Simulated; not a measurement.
# Simulated STM of Rh(111)-(2x2)-Mn surface alloy, part 4 of 4

What would an STM show on Rh(111)-(2x2)-Mn surface alloy at several biases?

Plane-wave DFT, PBEsol, built-in PAW (the session's first sound run).

So far, work function, upper face (eV): step 2 (relaxation, PBEsol) 5.10; step 3 (band densities for the images, PBEsol) 5.09; step 4 (another functional: hamiltonian.xc = "rpbe") 4.78; step 5 (another functional: hamiltonian.xc = "r2scan") 4.91.

### Step 6. Varying the input

This step: plane-wave DFT, PBEsol, built-in PAW; Tersoff-Hamann images.

A run with a changed input: it repeats the earlier run that gave the images with kpoints.mp_grid.grid from [12, 12, 1] to [4, 4, 1]; its output block differs too.

File input.yaml:

```yaml
crystal:
  lattice:
    - [5.374011537, 0.0, 0.0]
    - [2.6870057685, 4.6540305113, 0.0]
    - [0.0, 0.0, 23.8817930688]
  atoms:
    - { symbol: Rh, position: [0.0, 0.0, 0.3559196739] }
    - { symbol: Rh, position: [0.0, 0.5, 0.3559196739] }
    - { symbol: Rh, position: [0.5, 0.0, 0.3559196739] }
    - { symbol: Rh, position: [0.5, 0.5, 0.3559196739] }
    - { symbol: Rh, position: [0.1666666667, 0.1666666667, 0.4477859343] }
    - { symbol: Rh, position: [0.1666666667, 0.6666666667, 0.4477859343] }
    - { symbol: Rh, position: [0.6666666667, 0.1666666667, 0.4477859343] }
    - { symbol: Rh, position: [0.6666666667, 0.6666666667, 0.4477859343] }
    - { symbol: Rh, position: [0.3338092552, 0.3338092552, 0.5378198948] }
    - { symbol: Rh, position: [0.3338092552, 0.8323814896, 0.5378198948] }
    - { symbol: Rh, position: [0.8323814896, 0.3338092552, 0.5378198948] }
    - { symbol: Rh, position: [0.8333333333, 0.8333333333, 0.5379902402] }
    - { symbol: Rh, position: [-0.0008800461, -0.0008800461, 0.6272314539] }
    - { symbol: Rh, position: [-0.0008800461, 0.5017600922, 0.6272314539] }
    - { symbol: Rh, position: [0.5017600922, -0.0008800461, 0.6272314539] }
    - { symbol: Mn, position: [0.5, 0.5, 0.6286719934], spin: 3.5 }
magnetization:
  spin_polarized: true
kpoints:
  mp_grid: { grid: [4, 4, 1] }
hamiltonian:
  xc: pbesol
scf:
  occupations: { method: fermi_dirac, width: 0.05 }
  convergence: { dr2_threshold: 1.0e-09 }
  n_extra_bands: 31
efield:
  axis: 3
  dipole_correction: true
  ramp_position: 0.97
  ramp_width: 0.06
output:
  band_densities: [{ e_range: [-0.5, 0] }, { e_range: [0, 0.5] }]
  write_potential: true
  write_density: true
  volumetric_format: npy
```

The run is started by

```bash
$ dft run input.yaml --threads 4 --pin off --max-ram 12288MiB --backend cpu --events-out ev --progress --plain --runs-dir out
```

Numbers of over 12 decimals in the logs are rounded to 6 here.

The log of the run:

```text
[...]
Crystal: 16 atoms, lattice volume = 597.303 Å³
Basis set: ecut = 420 eV, 11581 PW (Γ)
Bands: 166, of which v1, the nominal top of the filled ones, is band 135 counted from 1 (134 counted from 0)
Symmetry: 6 space group operations
k-points: 4 of 16 (time reversal used)
[...]
Starting moments: Σ|m| = 3.5 μB on 1 of 16 sites
[...]
SCF iter   1: F=—  HF=-98950.940782 eV  |F-HF|=—  |Δ(HF+E_count)|=         —  Δρ=3.67e-2 (↑3.67e-2 ↓3.67e-2)  dr2=3.90e1  dr2_m=1.08e-1  M=3.429 μB ∫|m|=4.111 μB  β_m=1.00  ethr=3.10e-3  p=-0.000 e·Å  D=-3.45e-7 V/Å  ΔV_dip=0.00 eV  dr2_dipole=3.09e0  V_vac-E_F(+/−)=5.88/5.88 eV  ⟨swp⟩=8.0  Hψ=5824  notcnv=0  defer=3
[...]
SCF iter  21: F=-98942.488430 eV  HF=-98942.488430 eV  |F-HF|=1.89e-10  |Δ(HF+E_count)|=  8.73e-11  Δρ=2.77e-7 (↑2.76e-7 ↓2.77e-7)  dr2=6.50e-10  dr2_m=3.57e-10  M=2.751 μB ∫|m|=5.021 μB  ethr=1.00e-12  p=0.026 e·Å  D=7.85e-3 V/Å  ΔV_dip=-0.19 eV  dr2_dipole=3.64e-11  V_vac-E_F(+/−)=5.12/5.31 eV  ⟨swp⟩=12.5  Hψ=5970  notcnv=0
SCF 1 converged in 21 iterations: F = -98942.488430 eV  dr2 = 6.50e-10
[...]
SCF converged after 21 iterations
Magnetization: 2.7507 μB (136.3753 up, 133.6247 down)
Absolute magnetization: 5.0099 μB (∫|ρ↑−ρ↓|, with the PAW one-centre terms)
[...]
Per-site moments (μB) at R_I (Å): [(0.00632128, 1.108390), (0.00632128, 1.108390), (0.00632128, 1.108390), (-0.086145, 1.108390), (-0.173243, 1.094772), (-0.031970, 1.093168), (-0.031970, 1.093168), (-0.031970, 1.093168), (-0.047018, 1.090268), (-0.047018, 1.090268), (-0.047018, 1.090268), (-0.011868, 1.085393), (-0.151209, 1.085393), (-0.151209, 1.085393), (-0.151209, 1.085393), (3.546936, 1.099186)]
Free energy (F): -98942.488430 eV
[...]
Internal energy: -98942.214779 eV  (E = F + TS)
E sigma→0 (E₀):  -98942.351604 eV
Entropy (-TS):   -0.273651 eV (-17.103 meV/atom)
Fermi energy:    4.770680 eV
Dipole field:    D = 0.007852 V/Å  (p = 0.025919 e·Å, saw-weighted, corrected)
Work function:   Φ+ = 5.1217 eV   Φ− = 5.3092 eV
[...]
--- Band table (eV; the first three rows and the last of 8) ---
  k-point 0 ↑: bands = [... 131 lower, 5.1088, 5.1088, 5.2166, 5.2166, 5.2215, 5.2933, 5.2933, 5.3580, ... 27 higher]
  k-point 1 ↑: bands = [... 131 lower, 4.6683, 4.6720, 4.7067, 4.7423, 4.8060, 4.8099, 4.8678, 4.9108, ... 27 higher]
  k-point 2 ↑: bands = [... 131 lower, 3.9189, 4.0300, 4.1140, 4.1220, 4.1574, 4.2131, 4.3029, 4.6158, ... 27 higher]
  k-point 3 ↓: bands = [... 131 lower, 4.4225, 4.5494, 4.6722, 4.7134, 4.8237, 4.8786, 4.9742, 5.0272, ... 27 higher]
--- Band densities, each state counted as filled ---
  window                                       electrons  max residual (eV)  cut levels
  e_range: [-0.5, 0]                 5.125000 + 5.750000             2.6e-6           0
  e_range: [0, 0.5]                  7.250000 + 6.000000             8.1e-6           0
```

Run time: 64 s. Hardware: 4 threads of Intel Xeon Platinum 8259CL at 2.50GHz (Skylake/Cascade Lake), shared host; peak memory 2.4 GiB; 3.9 min of CPU time.

| quantity | this run | earlier run | difference |
| --- | --- | --- | --- |
| work function, upper face (eV) | 5.122 | 5.093 | 0.029 |
| work function, lower face (eV) | 5.309 | 5.306 | 0.0036 |
| dipole along the normal (e·Å) | 0.02592 | 0.02938 | -0.0035 |
| total moment (μB) | 2.751 | 2.750 | 4.4e-4 |
| decay constant at -0.5 V (Å⁻¹) | 1.201 | 1.226 | -0.025 |
| corrugation at -0.5 V, setpoint from 2.5 Å (Å) | 0.2264 | 0.2682 | -0.042 |
| corrugation at -0.5 V, setpoint from 2.5 Å, polarised tip (Å) | 0.1854 | 0.2322 | -0.047 |
| decay constant at +0.5 V (Å⁻¹) | 1.181 | 1.156 | 0.025 |
| corrugation at +0.5 V, setpoint from 2.5 Å (Å) | 0.4580 | 0.4135 | 0.045 |

What moves beyond 0.01 in its unit (for the dipole 0.5 % and 5e-5 e·Å, for corrugations under 0.1 Å a tenth of their size): dipole along the normal (-0.00347 e·Å), corrugation at -0.5 V, setpoint from 2.5 Å, polarised tip (-0.0469 Å), corrugation at +0.5 V, setpoint from 2.5 Å (+0.0445 Å), corrugation at -0.5 V, setpoint from 2.5 Å (-0.0418 Å) and work function, upper face (+0.0287 eV), among others.

The change shows in the results, which are not taken further.

### Step 7. Varying the input: basis.ecutrho_ratio = 9

Another changed input: it repeats the earlier run that gave the images with basis.ecutrho_ratio to 9; its output block differs too.

input.yaml, as its differences from that of step 6:

```diff
@@ -25,3 +25,3 @@
 kpoints:
-  mp_grid: { grid: [4, 4, 1] }
+  mp_grid: { grid: [12, 12, 1] }
 hamiltonian:
@@ -42 +42,3 @@
   volumetric_format: npy
+basis:
+  ecutrho_ratio: 9
```

The log of the run:

```text
[...]
Crystal: 16 atoms, lattice volume = 597.303 Å³
Basis set: ecut = 420 eV, 11581 PW (Γ)
Bands: 166, of which v1, the nominal top of the filled ones, is band 135 counted from 1 (134 counted from 0)
Symmetry: 6 space group operations
k-points: 19 of 144 (time reversal used)
[...]
Starting moments: Σ|m| = 3.5 μB on 1 of 16 sites
[...]
SCF iter   1: F=—  HF=-98951.205822 eV  |F-HF|=—  |Δ(HF+E_count)|=         —  Δρ=3.72e-2 (↑3.72e-2 ↓3.63e-2)  dr2=3.87e1  dr2_m=9.01e-2  M=3.153 μB ∫|m|=4.036 μB  β_m=1.00  ethr=3.10e-3  p=0.000 e·Å  D=2.36e-9 V/Å  ΔV_dip=-0.00 eV  dr2_dipole=2.65e0  V_vac-E_F(+/−)=5.90/5.90 eV  ⟨swp⟩=8.2  Hψ=27981  notcnv=0  defer=34
[...]
SCF iter  21: F=-98942.675953 eV  HF=-98942.675953 eV  |F-HF|=3.93e-10  |Δ(HF+E_count)|=  2.91e-11  Δρ=9.41e-8 (↑9.41e-8 ↓6.39e-8)  dr2=1.53e-10  dr2_m=1.68e-11  M=2.750 μB ∫|m|=4.926 μB  ethr=1.00e-12  p=0.029 e·Å  D=8.90e-3 V/Å  ΔV_dip=-0.21 eV  dr2_dipole=2.75e-11  V_vac-E_F(+/−)=5.09/5.31 eV  ⟨swp⟩=1.5  Hψ=15983  notcnv=0
SCF 1 converged in 21 iterations: F = -98942.675953 eV  dr2 = 1.53e-10
[...]
SCF converged after 21 iterations
Magnetization: 2.7502 μB (136.3751 up, 133.6249 down)
Absolute magnetization: 4.9164 μB (∫|ρ↑−ρ↓|, with the PAW one-centre terms)
[...]
Per-site moments (μB) at R_I (Å): [(-0.00578688, 1.108390), (-0.00578688, 1.108390), (-0.00578688, 1.108390), (-0.076541, 1.108390), (-0.159699, 1.094772), (-0.037333, 1.093168), (-0.037333, 1.093168), (-0.037333, 1.093168), (-0.076927, 1.090268), (-0.076927, 1.090268), (-0.076927, 1.090268), (-0.059215, 1.085393), (-0.096400, 1.085393), (-0.096400, 1.085393), (-0.096400, 1.085393), (3.540277, 1.099186)]
Free energy (F): -98942.675953 eV
[...]
Internal energy: -98942.468320 eV  (E = F + TS)
E sigma→0 (E₀):  -98942.572136 eV
Entropy (-TS):   -0.207634 eV (-12.977 meV/atom)
Fermi energy:    4.778221 eV
Dipole field:    D = 0.008901 V/Å  (p = 0.029381 e·Å, saw-weighted, corrected)
Work function:   Φ+ = 5.0930 eV   Φ− = 5.3056 eV
[...]
--- Band table (eV; the first three rows and the last of 38) ---
  k-point 0 ↑: bands = [... 131 lower, 5.1275, 5.1275, 5.2304, 5.2304, 5.2379, 5.3205, 5.3205, 5.3780, ... 27 higher]
  k-point 1 ↑: bands = [... 131 lower, 5.0882, 5.1000, 5.1428, 5.1762, 5.2012, 5.2545, 5.2807, 5.2955, ... 27 higher]
  k-point 2 ↑: bands = [... 131 lower, 4.9067, 4.9285, 5.0048, 5.0088, 5.0707, 5.1404, 5.1559, 5.1593, ... 27 higher]
  k-point 18 ↓: bands = [... 131 lower, 4.5566, 4.6261, 4.6355, 4.6565, 4.7584, 4.8143, 4.8873, 4.9748, ... 27 higher]
--- Band densities, each state counted as filled ---
  window                                       electrons  max residual (eV)  cut levels
  e_range: [-0.5, 0]                 5.458333 + 5.951389             2.4e-6           0
  e_range: [0, 0.5]                  7.638889 + 6.618056             2.6e-5           0
```

Elapsed: 5.3 min, on 4 threads; peak memory 5.3 GiB; 20 min of CPU time.

Numbers from this step:

```yaml
energy_at_zero_smearing: -98942.5721 eV
total_moment: 2.750 μB
work_function_upper_face: 5.093 eV
work_function_lower_face: 5.306 eV
dipole_along_the_normal: 0.02938 e·Å
decay_constant_at_minus_0p5_v: 1.225 Å⁻¹
decay_constant_at_plus_0p5_v: 1.155 Å⁻¹
step_between_the_vacuum_levels: -0.2126 eV
```

Tip height over the top atom over a1 and a2. Constant current at the density 7.487e-04 e/Å^3, sample bias -0.5 V.

Ten even steps from '0' (2.34 Å) to '9' (2.61 Å):
```
999876544567899999887788999
999876544456789999888778899
998876544445678999888777889
888776543334567888888777788
887765433223456777887777778
777665432222334566777777777
776654322111123455667778887
776554321100012234566788888
876654321000001123456788888
887654321000000112345678999
988754321000000001235678999
998764321000000001124578999
999865421000000000123467899
999876431100000000012356789
999876532100000000001345678
888876542110000000001234567
777776543211000000001223456
666665543321110000011223445
555555544332211111112233444
444444444444332222222334444
544444445555544333333445555
554444445566665444444556666
665444445677776655555667777
776544445678888776656677888
887654445678999887666778899
988765445678999988777788999
998765545678999998877788999
```
Columns: a1 from 0 to 0.963; rows upwards: a2 from 0 to 0.963.

Tip height over the top atom over a1 and a2. Constant current at the density 7.024e-04 e/Å^3, sample bias -0.5 V, tip polarisation 0.4 along the up spin.

Ten even steps from '0' (2.38 Å) to '9' (2.61 Å):
```
999875444567899998776667899
999876444456789998876667789
888876433345678888876666778
787765432233567777776666677
776655332122345667766666666
666554321111223455666666666
655443211000012334556666666
665432210000001123445667777
765432100000000012345677887
876532100000000001234577888
987643100000000000123567899
998653210000000000013467899
998764310000000000012357899
999865320000000000001246789
999875421000000000000235678
888876431000000000000123567
777766432100000000000123456
666665443210000000000112345
555555443321100000001122344
444444444433221100011233344
444444444444433211122334444
544333445566554332223455665
655433445667766543334556777
776543445678887665444567888
887654445678998876555667899
998754445678999987665678899
998765445678999998766677899
```
Columns: a1 from 0 to 0.963; rows upwards: a2 from 0 to 0.963.

Tip height over the top atom over a1 and a2. Constant current at the density 9.010e-04 e/Å^3, sample bias +0.5 V.

Ten even steps from '0' (2.22 Å) to '9' (2.63 Å):
```
999987766788999998776667899
999987766678899998876666789
899887666667889998776656678
888887665556778888776555667
777777655445667777776655566
677766554444456677776665666
666665544333345566666666666
766665443222233455666777777
776655433221122345566777787
887665432211111234556778888
988765432210001123456778999
998876543210000012345678999
999876543210000011235678999
999987653210000001234567899
999987654321000001123467889
999987654322100001123456788
888887765432211111223445678
788877765543322222223445667
777777666554433322334455666
666666666665554433344556666
666666666776665544445566677
776666667777776655555677777
877666667788887766566678888
887766667889998876666778899
998776667889999887666778999
999877667889999988766778999
999887667789999998776678899
```
Columns: a1 from 0 to 0.963; rows upwards: a2 from 0 to 0.963.

Tip height over the top atom over a1 and a2. Constant current at the density 8.625e-04 e/Å^3, sample bias +0.5 V, tip polarisation 0.4 along the up spin.

Values in Å, 12 rows by 16 columns, each cell a mean:
```
2.62 2.61 2.58 2.52 2.49 2.50 2.55 2.60 2.62 2.61 2.58 2.53 2.49 2.51 2.55 2.60
2.57 2.58 2.56 2.51 2.47 2.45 2.47 2.52 2.56 2.58 2.56 2.53 2.49 2.47 2.49 2.53
2.52 2.52 2.51 2.48 2.43 2.39 2.39 2.42 2.47 2.50 2.52 2.51 2.50 2.48 2.49 2.50
2.52 2.50 2.48 2.44 2.39 2.35 2.33 2.33 2.37 2.41 2.46 2.49 2.51 2.53 2.54 2.54
2.59 2.55 2.50 2.44 2.38 2.33 2.29 2.28 2.30 2.33 2.38 2.44 2.50 2.56 2.59 2.60
2.63 2.60 2.55 2.48 2.40 2.34 2.29 2.27 2.27 2.29 2.33 2.38 2.46 2.54 2.59 2.62
2.62 2.61 2.58 2.51 2.44 2.37 2.32 2.28 2.27 2.28 2.30 2.34 2.40 2.48 2.55 2.59
2.57 2.57 2.56 2.52 2.47 2.42 2.37 2.33 2.31 2.31 2.31 2.34 2.38 2.43 2.48 2.53
2.51 2.51 2.51 2.50 2.49 2.48 2.45 2.43 2.40 2.37 2.37 2.39 2.42 2.45 2.47 2.49
2.52 2.50 2.48 2.48 2.50 2.52 2.53 2.52 2.50 2.46 2.44 2.45 2.48 2.51 2.53 2.53
2.58 2.54 2.50 2.49 2.51 2.55 2.58 2.60 2.58 2.55 2.51 2.49 2.51 2.55 2.59 2.60
2.63 2.60 2.55 2.51 2.50 2.54 2.59 2.62 2.63 2.60 2.56 2.52 2.51 2.55 2.59 2.62
```
Columns: a1 from 0 to 0.963; rows upwards: a2 from 0 to 0.963.

| quantity | this run | earlier run | difference |
| --- | --- | --- | --- |
| work function, upper face (eV) | 5.093 | 5.093 | 8.9e-6 |
| work function, lower face (eV) | 5.306 | 5.306 | -3.5e-5 |
| dipole along the normal (e·Å) | 0.02938 | 0.02938 | -3.5e-6 |
| total moment (μB) | 2.750 | 2.750 | -7.6e-5 |
| decay constant at -0.5 V (Å⁻¹) | 1.225 | 1.226 | -8.0e-4 |
| corrugation at -0.5 V, setpoint from 2.5 Å (Å) | 0.2688 | 0.2682 | 6.3e-4 |
| corrugation at -0.5 V, setpoint from 2.5 Å, polarised tip (Å) | 0.2328 | 0.2322 | 5.5e-4 |
| decay constant at +0.5 V (Å⁻¹) | 1.155 | 1.156 | -8.6e-4 |
| corrugation at +0.5 V, setpoint from 2.5 Å (Å) | 0.4135 | 0.4135 | -3.4e-5 |

Nothing in the table moves by 0.01 in its unit (for the dipole 0.5 % and 5e-5 e·Å). The run took 21 SCF cycles against 19.

### Step 8. What came out

```yaml
work_function: 5.09 eV
filled_states_sample_bias_minus_0p1_v_setpoint_the_mean_density_at_2p5_a: corrugation 0.38 Å, highest over Rh
filled_states_sample_bias_minus_0p1_v_setpoint_the_mean_density_at_4_a: corrugation 0.36 Å, highest over Rh
filled_states_sample_bias_minus_0p5_v_setpoint_the_mean_density_at_2p5_a: corrugation 0.27 Å, highest over Rh
filled_states_sample_bias_minus_0p5_v_setpoint_the_mean_density_at_4_a: corrugation 0.16 Å, highest over Rh
filled_states_sample_bias_minus_1_v_setpoint_the_mean_density_at_2p5_a: corrugation 0.17 Å, highest over Rh
filled_states_sample_bias_minus_1_v_setpoint_the_mean_density_at_4_a: corrugation 0.099 Å, highest over Rh
empty_states_sample_bias_plus_0p1_v_setpoint_the_mean_density_at_2p5_a: corrugation 0.31 Å, highest over Rh
empty_states_sample_bias_plus_0p1_v_setpoint_the_mean_density_at_4_a: corrugation 0.22 Å, highest over Rh
empty_states_sample_bias_plus_0p5_v_setpoint_the_mean_density_at_2p5_a: corrugation 0.41 Å, highest over Rh
empty_states_sample_bias_plus_0p5_v_setpoint_the_mean_density_at_4_a: corrugation 0.17 Å, highest over Rh
empty_states_sample_bias_plus_1_v_setpoint_the_mean_density_at_2p5_a: corrugation 0.34 Å, highest over Rh
empty_states_sample_bias_plus_1_v_setpoint_the_mean_density_at_4_a: corrugation 0.15 Å, highest over Rh
```

What this shows: The bright spots lie over Rh in the filled states and over Rh in the empty states, with corrugations from 0.099 to 0.41 Å. Between 3 and 5 Å the density falls as exp(−2κz) with κ from 1.13 to 1.25 Å⁻¹, so the current drops by a factor of 9.6 to 12 per ångström. A spin-polarised tip changes the corrugation; over all biases run the largest change is from 0.36 to 0.28 Å. Windows of 0.1 eV or less hold few states of the mesh, so their images are sensitive to sampling. The Tersoff-Hamann model takes an s-wave tip and leaves out forces between tip and sample. Images nearer than 3 Å are at the edge of what it can describe. The in-plane cell was held at the value typed in, not relaxed. The magnetic order is the one reached from the typed start; other orders were not compared. Spin-orbit coupling is left out, which matters for the bands of elements this heavy.

[Logs are printed without paths, hosts, clocks, repeated set-up lines and the standing remarks that a program may print on its own settings, such as how far it seeks lower states.]

[Hosts, paths, dates, database ids (printed as entryN), source tags and the programs' standing remarks are cut or masked in the printed files.]
